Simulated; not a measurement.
# 1T-SnBr2 bilayer (AA) in a perpendicular field, part 2 of 4

Aim: how the 1T-SnBr2 bilayer (AA) screens a field along its normal, and what the field does to its bands. A positive field points along +c.

Plane-wave DFT, PBE-D3(BJ), built-in PAW (the session's first sound run).

So far, gap on the k-mesh (eV): step 2 (relaxing the slab) 2.07.

### 3. Single point, field 0, start network

A sawtooth potential applies the field, turning back in the middle of the vacuum. With the dipole correction the typed value is the field outside the slab. The induced dipole is small, so the SCF threshold is tight.

The cell differs from the one that the last finished run ended in (c 49.553 → 27.757 Å).

The input, input.yaml:

```yaml
crystal:
  lattice:
    - [4.3080181595, 0.0, 0.0]
    - [-2.1540090797, 3.7308531661, 0.0]
    - [0.0, 0.0, 27.7574060698]
  atoms:
    - { symbol: Br, position: [0.6666666667, 0.3333333333, 0.32423779] }
    - { symbol: Sn, position: [0.0, 0.0, 0.385198842] }
    - { symbol: Br, position: [0.3333333333, 0.6666666667, 0.44597162] }
    - { symbol: Br, position: [0.6666666667, 0.3333333333, 0.55402838] }
    - { symbol: Sn, position: [0.0, 0.0, 0.614801158] }
    - { symbol: Br, position: [0.3333333333, 0.6666666667, 0.67576221] }
kpoints:
  mp_grid: { grid: [18, 18, 1] }
  band_path:
    path: [[0, 0, 0], [0.5, 0, 0], [0.33333333, 0.33333333, 0], [0, 0, 0]]
    npoints: 16
hamiltonian:
  xc: pbe
  dispersion: d3bj
scf:
  occupations: { method: fermi_dirac, width: 0.05 }
  convergence: { dr2_threshold: 1.0e-10 }
efield:
  axis: 3
  dipole_correction: true
  ramp_position: 0.97
  ramp_width: 0.06
  amplitude: 0
output:
  dos: { projected: true, e_range: [-6, 5] }
  bader: true
  write_potential: true
  write_density: true
  volumetric_format: npy
  elf: true
```

Launch:

```sh
dft run input.yaml --threads 4 --pin off --max-ram 12288MiB --backend cpu --events-out ev --progress --plain --runs-dir out
```

Numbers of over 12 decimals in the logs are rounded to 6 here.

The program printed:

```text
[...]
Crystal: 6 atoms, lattice volume = 446.133 Å³
Basis set: ecut = 420 eV, 8643 PW (Γ)
Bands: 34, of which v1, the nominal top of the filled ones, is band 28 counted from 1 (27 counted from 0)
Symmetry: 6 space group operations
k-points: 37 of 324 (time reversal used)
[...]
SCF iter   1: F=—  HF=-23187.008828 eV  |F-HF|=—  |Δ(HF+E_count)|=         —  Δρ=6.47e-4  dr2=1.20e-2  ethr=1.77e-3  p=0.000 e·Å  D=7.20e-14 V/Å  ΔV_dip=-0.00 eV  dr2_dipole=3.06e-9  V_vac-E_F(+/−)=5.42/5.42 eV  ⟨swp⟩=11.0  Hψ=6635  notcnv=0
efield: sawtooth ramp at fractional position 0.9700 (set: `efield.ramp_position`, or a place that a band, a saddle search or an elastic batch's reference lends), width 0.0600; the density the first Hamiltonian is built on has a dipole p = 0.000 e·Å; the dipole correction subtracts the counter field D = 7.20e-14 V/Å, which shifts the + side's vacuum level by -0.00 eV against the − side's; the planar-averaged density in the ramp window peaks in size at 2.9e-6 e/Å³
[...]
SCF iter   2: F=—  HF=-23187.010186 eV  |F-HF|=—  |Δ(HF+E_count)|=   1.36e-3  Δρ=5.23e-4  dr2=4.62e-3  ethr=2.14e-5  p=-0.000 e·Å  D=-1.10e-5 V/Å  ΔV_dip=0.00 eV  dr2_dipole=7.03e-9  V_vac-E_F(+/−)=5.30/5.30 eV  ⟨swp⟩=3.0  Hψ=3055  notcnv=0  defer=52
[...]
SCF iter  11: F=-23187.009822 eV  HF=-23187.009822 eV  |F-HF|=4.00e-11  |Δ(HF+E_count)|=  3.64e-12  Δρ=5.04e-8  dr2=3.74e-11  ethr=1.00e-12  p=0.000 e·Å  D=3.36e-7 V/Å  ΔV_dip=-0.00 eV  dr2_dipole=9.93e-12  V_vac-E_F(+/−)=5.25/5.25 eV  ⟨swp⟩=6.8  Hψ=3669  notcnv=0
SCF 1 converged in 11 iterations: F = -23187.009822 eV  dr2 = 3.74e-11
[...]
NSCF: frozen V_eff on 49 k-points
efield: sawtooth ramp at fractional position 0.9700 (kept from the solve that this one continues, or follows in the run), width 0.0600; the density the first Hamiltonian is built on has a dipole p = 0.000 e·Å; the dipole correction subtracts the counter field D = 3.36e-7 V/Å, which shifts the + side's vacuum level by -0.00 eV against the − side's; the planar-averaged density in the ramp window peaks in size at 3.3e-9 e/Å³
[...]
SCF converged after 11 iterations
Free energy (F): -23187.009822 eV
[...]
Internal energy: -23187.009822 eV  (E = F + TS)
E sigma→0 (E₀):  -23187.009822 eV
Fermi energy:    -0.706221 eV
Dipole field:    D = -0.000003 V/Å  (p = -0.000006 e·Å, saw-weighted, corrected)
Work function:   Φ+ = 5.2492 eV   Φ− = 5.2492 eV
Levels:          The Fermi level and band energies are counted from a zero that moves with the ramp; work functions are not
[...]
--- Band table (eV; the first three rows and the last of 37) ---
  k-point 0: bands = [... 24 lower, -3.3470, -3.3470, -2.5998, -2.0512, 0.2604, 0.4209, 1.7629, 1.7629, ... 2 higher]
  k-point 1: bands = [... 24 lower, -3.3207, -3.3166, -2.4787, -2.0293, 0.3612, 0.5057, 1.7404, 1.7816, ... 2 higher]
  k-point 2: bands = [... 24 lower, -3.2879, -3.2620, -2.2528, -1.9914, 0.6070, 0.7292, 1.6198, 1.7386, ... 2 higher]
  k-point 36: bands = [... 24 lower, -3.3581, -3.3581, -2.0668, -1.8096, 1.8675, 1.8675, 2.2096, 2.2096, ... 2 higher]
--- Bader charges: 6 sites ---
  site symbol  charge [e]  shift [e]
     0     Br     -0.5644     0.0000
     1     Sn      1.1268     0.0000
     2     Br     -0.5625     0.0000
     3     Br     -0.5625     0.0000
     4     Sn      1.1268     0.0000
     5     Br     -0.5644     0.0000
  estimated error of the sums over rays = 1.4e-4 e
```

Elapsed: 27 s, on 4 threads of Intel Xeon Platinum 8488C (Sapphire Rapids), shared host; peak memory 1.1 GiB.

Reading the cycles: dr2 is the Hartree energy of the density residual (eV), the measure of convergence; HF is the Harris–Foulkes estimate of the energy, which meets the free energy F at convergence.

This step gave:

| Quantity | Value |
| --- | --- |
| dipole along the normal | -6.17e-6 e·Å |
| gap along the path | 2.070 eV |
| smallest direct gap along the path | 2.312 eV |
| ionisation energy, upper face | 6.353 eV |
| electron affinity, upper face | 4.283 eV |
| gap, the smaller of path and mesh | 2.070 eV |

The electron's electrostatic potential energy less the Fermi level oscillates, so the rows of the table below give means over windows of 1 Å about each position, cut where the curve ends. Its maxima inside the range that stand out by 2 % of the span (Å: eV): 10.7: -2.32, 13.9: 0.945, 17.1: -2.32. Its minima: 10.0: -2.99, 11.4: -3.02, 16.3: -3.02, 17.8: -2.99.

Running mean over a fixed 2.7 Å (it still follows the layers) of the planar mean; the ramp of the sawtooth is left out. Table of electron's electrostatic potential energy less the Fermi level by z; means over each step:

z (Å), electron's electrostatic potential energy less the Fermi level (eV) and a bar from the least value:
```
        4       5.25 ##############################
        5       5.25 ##############################
        6       5.21 ##############################
        7       4.47 ###########################
        8       1.16 ###############
        9      -1.67 ####
       10      -2.79 
       11      -2.62 #
       12      -2.43 #
       13      -0.37 #########
       14       0.74 #############
       15      -0.92 #######
       16      -2.72 
       17      -2.52 #
       18      -2.78 
       19      -1.11 ######
       20       2.06 ##################
       21       4.86 #############################
       22       5.23 ##############################
       23       5.25 ##############################
       24       5.25 ##############################
```

The density of states has structure finer than the step of the table below, so its rows give means over 0.2 eV, whole bins alone (the curve runs from -6 to 2.24 eV). Peaks (eV: height): -3.46: 12.7, -2.91: 24.8, -2.69: 23.4, -2.64: 32.2, -1.29: 14.8, -1.23: 17.4, 1.99: 9.06.

Density of states against energy, zero at the Fermi level of the run, which the smearing sets inside the gap; means over each step:

| energy (eV) | density of states (states/eV a cell) |
| --- | --- |
| -5.0 | 0 |
| -4.8 | 1.76 |
| -4.6 | 4.65 |
| -4.4 | 5.72 |
| -4.2 | 5.48 |
| -4.0 | 5.94 |
| -3.8 | 9.18 |
| -3.6 | 9.71 |
| -3.4 | 8.32 |
| -3.2 | 5.73 |
| -3.0 | 10.9 |
| -2.8 | 14.1 |
| -2.6 | 15.6 |
| -2.4 | 0.632 |
| -2.2 | 0 |
| -2.0 | 4.7e-4 |
| -1.8 | 0.184 |
| -1.6 | 3.01 |
| -1.4 | 8.88 |
| -1.2 | 7.25 |
| -1.0 | 0.0448 |
| -0.8 | 0 |
| -0.6 | 0 |
| -0.4 | 0 |
| -0.2 | 0 |
| 0.0 | 0 |
| 0.2 | 0 |
| 0.4 | 0 |
| 0.6 | 0 |
| 0.8 | 0 |
| 1.0 | 0.133 |
| 1.2 | 0.486 |
| 1.4 | 0.707 |
| 1.6 | 1.41 |
| 1.8 | 3.60 |
| 2.0 | 5.45 |

Projected DOS per atom over height of the atomic layer and energy from the Fermi level. Layers: Br Sn Br Br Sn Br from below.

Ten even steps from '_' (0.00 states/eV) to '@' (4.27 states/eV), each cell a mean:
```
__==____==__
__::____::__
____________
____________
____________
____________
____________
____________
____________
--::----::--
____________
____________
::__::::__::
@@__%%%%__@@
--__----__--
==..====..==
::..----..::
::..::::..::
............
____________
____________
____________
```
Columns: height of the atomic layer (Å) from 9 to 18.8 (not evenly spaced); rows upwards: energy from the Fermi level (eV) from -5.96 to 2.23.

Electronic bands along the path, in eV, zero at the Fermi level of the run, which the smearing sets inside the gap:

| point | band 25 | band 26 | band 27 | band 28 | band 29 | band 30 | band 31 | band 32 |
| --- | --- | --- | --- | --- | --- | --- | --- | --- |
| Γ | -2.64 | -2.64 | -1.89 | -1.34 | 0.97 | 1.13 | 2.47 | 2.47 |
| halfway | -2.58 | -2.55 | -1.43 | -1.20 | 1.66 | 1.92 | 2.64 | 2.80 |
| M | -2.74 | -2.64 | -1.69 | -1.55 | 1.82 | 1.95 | 3.01 | 3.17 |
| halfway | -2.74 | -2.62 | -1.40 | -1.34 | 2.27 | 2.33 | 2.88 | 2.98 |
| K | -2.65 | -2.65 | -1.36 | -1.10 | 2.57 | 2.57 | 2.92 | 2.92 |
| halfway | -2.71 | -2.50 | -1.26 | -1.23 | 2.16 | 2.26 | 2.32 | 2.52 |
| Γ | -2.64 | -2.64 | -1.89 | -1.34 | 0.97 | 1.13 | 2.47 | 2.47 |

ELF in the ca plane at fractional y = 0.000, with atoms of Sn within 0.2 Å of it. It is the smooth field of the valence electrons, not physical close to the nuclei.

Ten even steps from '0' (0.00) to '9' (0.76), each cell a mean:
```
00000000000000000000244100343100000000343001
00000000000000000000134433432100000001234434
00000000000000001233323344322332000233223444
00000000000000013577752222236775101477632222
00000000000000125799984101268997201699963101
00000000000000125799985101379997201699973101
00000000000000024689863111257886101589852111
00000000000000002455532333224553100355422333
00000000000000000111123444432111000111234444
00000000000000000000134312442100000000244212
00000000000000000000244100243100000001343000
```
Columns run along c (16.0 Å, from fractional 0.07 to 0.64 of the cell), rows up along a (4.3 Å). Atoms in or near the plane, at fractional coordinates: Sn at (0.39, 0.00), Sn at (0.61, 0.00).

Electrostatic potential energy in the ca plane at fractional y = 0.000, with atoms of Sn within 0.2 Å of it. With pseudopotentials it is smooth inside the atoms' cores, unlike the true potential.

Ten even steps from '0' (-18 eV) to '9' (5 eV), each cell a mean:
```
99999999999999999999850699226899999998721997
99999999999999999999862021057899999998751120
99999999999999999999886423578999999999875324
99999999999999999998888777888899999998888777
99999999999999999988888888888889999988888888
99999999999999999988888888888889999988888888
99999999999999999998888888888889999988888888
99999999999999999999887666788899999999887656
99999999999999999999875100268899999999863001
99999999999999999999860275037899999998730573
99999999999999999999740899416899999998723999
```
Columns run along c (16.0 Å, from fractional 0.07 to 0.64 of the cell; values clipped at the 3rd and 97th percentile), rows up along a (4.3 Å). Atoms in or near the plane, at fractional coordinates: Sn at (0.39, 0.00), Sn at (0.61, 0.00).

Valence density in the ca plane at fractional y = 0.000, with atoms of Sn within 0.2 Å of it. It is the smooth field of the valence electrons, not physical close to the nuclei.

Ten steps, logarithmic in the rise over the least value, from '0' (0 e/Å³) to '9' (14 e/Å³), each cell a mean:
```
00000000000000000000014798631000000000136897
00000000000000000000012465421000000000123565
00000000000000000000111222211000000000112222
00000000000000000011111111111110000011111111
00000000000000000011211000111211000112111000
00000000000000000012211000112211000112211000
00000000000000000011111100111111000011111001
00000000000000000001111111111100000001111111
00000000000000000000012344211000000000112343
00000000000000000000013677521000000000125776
00000000000000000000024899631000000000136998
```
Columns run along c (16.0 Å, from fractional 0.07 to 0.64 of the cell), rows up along a (4.3 Å). Atoms in or near the plane, at fractional coordinates: Sn at (0.39, 0.00), Sn at (0.61, 0.00).

The gap is 2.07 eV, with the valence edge 6.35 eV and the conduction edge 4.28 eV under the upper vacuum level.

### 4. Atoms held, field 0.1 V/Å

input.yaml, as its differences from that of step 3:

```diff
@@ -26,8 +26,6 @@
   dipole_correction: true
-  ramp_position: 0.97
-  ramp_width: 0.06
-  amplitude: 0
+  ramp_position: 0.9604
+  ramp_width: 0.0793
+  amplitude: 0.1
 output:
-  dos: { projected: true, e_range: [-6, 5] }
-  bader: true
   write_potential: true
@@ -35,2 +33 @@
   volumetric_format: npy
-  elf: true
```

The program printed:

```text
[...]
Crystal: 6 atoms, lattice volume = 446.133 Å³
Basis set: ecut = 420 eV, 8643 PW (Γ)
Bands: 34, of which v1, the nominal top of the filled ones, is band 28 counted from 1 (27 counted from 0)
Symmetry: 6 space group operations
k-points: 37 of 324 (time reversal used)
[...]
k-point 0: bands = [... 24 lower, -3.2925, -3.2925, -2.6059, -2.0424, 0.2288, 0.4517, 1.7167, 1.7167, ... 2 higher]
  k-point 1: bands = [... 24 lower, -3.3091, -3.2691, -2.4878, -2.0184, 0.3272, 0.5388, 1.6804, 1.7438, ... 2 higher]
  k-point 2: bands = [... 24 lower, -3.2548, -3.2408, -2.2713, -1.9723, 0.5691, 0.7659, 1.5810, 1.7766, ... 2 higher]
  k-point 36: bands = [... 24 lower, -3.3519, -3.3335, -2.0887, -1.7884, 1.8457, 1.8545, 2.2200, 2.2321, ... 2 higher]
[key lines of the parts left out:]
SCF converged after 12 iterations
Free energy (F): -23187.014126 eV
Fermi energy:    -0.707045 eV
Dipole field:    D = 0.034918 V/Å  (p = 0.086090 e·Å, saw-weighted, corrected)
```

Elapsed: 20 s, on 4 threads; peak memory 1.1 GiB.

The dipole is 0.0861 e·Å, and the gap 2.017 eV.

### 5. Atoms held, field -0.1 V/Å

input.yaml, as its differences from that of step 4:

```diff
@@ -28,3 +28,3 @@
   ramp_width: 0.0793
-  amplitude: 0.1
+  amplitude: -0.1
 output:
```

The program printed:

```text
[...]
Crystal: 6 atoms, lattice volume = 446.133 Å³
Basis set: ecut = 420 eV, 8643 PW (Γ)
Bands: 34, of which v1, the nominal top of the filled ones, is band 28 counted from 1 (27 counted from 0)
Symmetry: 6 space group operations
k-points: 37 of 324 (time reversal used)
[...]
k-point 0: bands = [... 24 lower, -3.2923, -3.2923, -2.6057, -2.0422, 0.2290, 0.4518, 1.7169, 1.7169, ... 2 higher]
  k-point 1: bands = [... 24 lower, -3.3089, -3.2689, -2.4876, -2.0182, 0.3274, 0.5390, 1.6806, 1.7440, ... 2 higher]
  k-point 2: bands = [... 24 lower, -3.2547, -3.2406, -2.2712, -1.9721, 0.5693, 0.7661, 1.5812, 1.7768, ... 2 higher]
  k-point 36: bands = [... 24 lower, -3.3517, -3.3333, -2.0885, -1.7883, 1.8459, 1.8547, 2.2202, 2.2323, ... 2 higher]
[key lines of the parts left out:]
SCF converged after 12 iterations
Free energy (F): -23187.014126 eV
Fermi energy:    -0.706864 eV
Dipole field:    D = -0.034918 V/Å  (p = -0.086090 e·Å, saw-weighted, corrected)
```

Wall time 20 s (4 threads); peak memory 1.1 GiB.

The dipole is -0.0861 e·Å, and the gap 2.017 eV.

### 6. Single point, field 0.5 V/Å

input.yaml, as its differences from that of step 5:

```diff
@@ -26,5 +26,5 @@
   dipole_correction: true
-  ramp_position: 0.9604
-  ramp_width: 0.0793
-  amplitude: -0.1
+  ramp_position: 0.9015
+  ramp_width: 0.197
+  amplitude: 0.5
 output:
```

The program printed:

```text
[...]
Crystal: 6 atoms, lattice volume = 446.133 Å³
Basis set: ecut = 420 eV, 8643 PW (Γ)
Bands: 34, of which v1, the nominal top of the filled ones, is band 28 counted from 1 (27 counted from 0)
Symmetry: 6 space group operations
k-points: 37 of 324 (time reversal used)
[...]
k-point 0: bands = [... 24 lower, -2.9504, -2.9504, -2.6852, -1.8765, -0.0597, 0.7253, 1.4112, 1.4112, ... 2 higher]
  k-point 1: bands = [... 24 lower, -3.0133, -2.9399, -2.6146, -1.8305, 0.0338, 0.8150, 1.3667, 1.4386, ... 2 higher]
  k-point 2: bands = [... 24 lower, -3.1043, -2.9261, -2.4862, -1.7320, 0.2691, 1.0351, 1.2877, 1.5140, ... 2 higher]
  k-point 36: bands = [... 24 lower, -3.1619, -3.0768, -2.3509, -1.5391, 1.5973, 1.6122, 2.2858, 2.4373, ... 2 higher]
[key lines of the parts left out:]
SCF converged after 12 iterations
Free energy (F): -23187.117511 eV
Fermi energy:    -0.714734 eV
Dipole field:    D = 0.174854 V/Å  (p = 0.431101 e·Å, saw-weighted, corrected)
```

Elapsed: 19 s, on 4 threads; peak memory 1.1 GiB; 76 s of CPU time.

The dipole is 0.431 e·Å, and the gap 1.479 eV.

### 7. Atoms held, field -0.3 V/Å

input.yaml, as its differences from that of step 6:

```diff
@@ -26,6 +26,8 @@
   dipole_correction: true
-  ramp_position: 0.9015
-  ramp_width: 0.197
-  amplitude: 0.5
+  ramp_position: 0.9578
+  ramp_width: 0.0844
+  amplitude: -0.3
 output:
+  dos: { projected: true, e_range: [-6, 5] }
+  bader: true
   write_potential: true
@@ -33 +35,2 @@
   volumetric_format: npy
+  elf: true
```

The program printed:

```text
[...]
Crystal: 6 atoms, lattice volume = 446.133 Å³
Basis set: ecut = 420 eV, 8643 PW (Γ)
Bands: 34, of which v1, the nominal top of the filled ones, is band 28 counted from 1 (27 counted from 0)
Symmetry: 6 space group operations
k-points: 37 of 324 (time reversal used)
[...]
k-point 36: bands = [... 24 lower, -3.2739, -3.2210, -2.2059, -1.6754, 1.7378, 1.7532, 2.3120, 2.3374, ... 2 higher]
--- Bader charges: 6 sites ---
  site symbol  charge [e]  shift [e]
     0     Br     -0.5483     0.0000
     1     Sn      1.1270     0.0000
     2     Br     -0.5733     0.0000
     3     Br     -0.5514     0.0000
     4     Sn      1.1261     0.0000
     5     Br     -0.5803     0.0000
  estimated error of the sums over rays = 1.4e-4 e
[key lines of the parts left out:]
SCF converged after 12 iterations
Free energy (F): -23187.048571 eV
Fermi energy:    -0.709937 eV
Dipole field:    D = -0.104805 V/Å  (p = -0.258395 e·Å, saw-weighted, corrected)
```

Wall time 28 s (4 threads); peak memory 1.1 GiB; 1.8 min of CPU time.

The dipole is -0.258 e·Å, and the gap 1.768 eV.

(Continued in part 3 of 4.)

[Logs are printed without paths, hosts, clocks, repeated set-up lines and the standing remarks that a program may print on its own settings, such as how far it seeks lower states.]

[Hosts, paths, dates, database ids (printed as entryN), source tags and the programs' standing remarks are cut or masked in the printed files.]

[Maps of the electrostatic potential energy from the program leave out the sawtooth potential of an applied field or a dipole correction, so their vacuum need not be flat; planar profiles and work functions include it.]

[The density of states shown here was stored with 400 of the rows of the run's finer table, so its peaks can read low, often by over a quarter, or be missed, and its means over a window can be off by a tenth or more.]
